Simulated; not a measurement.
# Calculated records

```
! title: Ca2ZnSbN (built on the sites of a database entry of Ca2ZnN2): the cell at rest
! method: DFT PBEsol, scalar-relativistic, plane waves, PAW
! program: unnamed code
! settings of one run: cutoff 420 eV, 12×12×12 k-mesh, Methfessel-Paxton occupations, smearing width 0.2 eV
! cost: 4 runs, 2.4 min in all on 8 threads of Arm Neoverse V1, shared host (the runs of this entry)
! notes: The structure was built from a prototype and need not be the compound’s stable phase. Spin-orbit coupling is left out, which can matter for the heavy elements here. The starting cell was built on a prototype and not taken from a measurement, so the phase need not exist.
! space group after relaxation (within 0.01 Å): I4mm
! lattice constant a: 4.119 Å
! lattice constant b: 4.119 Å
! lattice constant c: 14.540 Å
! volume per atom: 24.7 Å³
CELL_PARAMETERS angstrom
-2.05953 2.05953 7.27010
2.05953 -2.05953 7.27010
2.05953 2.05953 -7.27010
ATOMIC_POSITIONS crystal
Ca 0.30823 0.30823 0.00000
Ca 0.65105 0.65105 0.00000
Zn 0.02789 0.02789 0.00000
N 0.15194 0.15194 0.00000
Sb 0.86088 0.86088 0.00000
```

[Logs are printed without paths, hosts, clocks, repeated set-up lines and the standing remarks that a program may print on its own settings, such as how far it seeks lower states.]

[Hosts, paths, dates, database ids (printed as entryN), source tags and the programs' standing remarks are cut or masked in the printed files.]
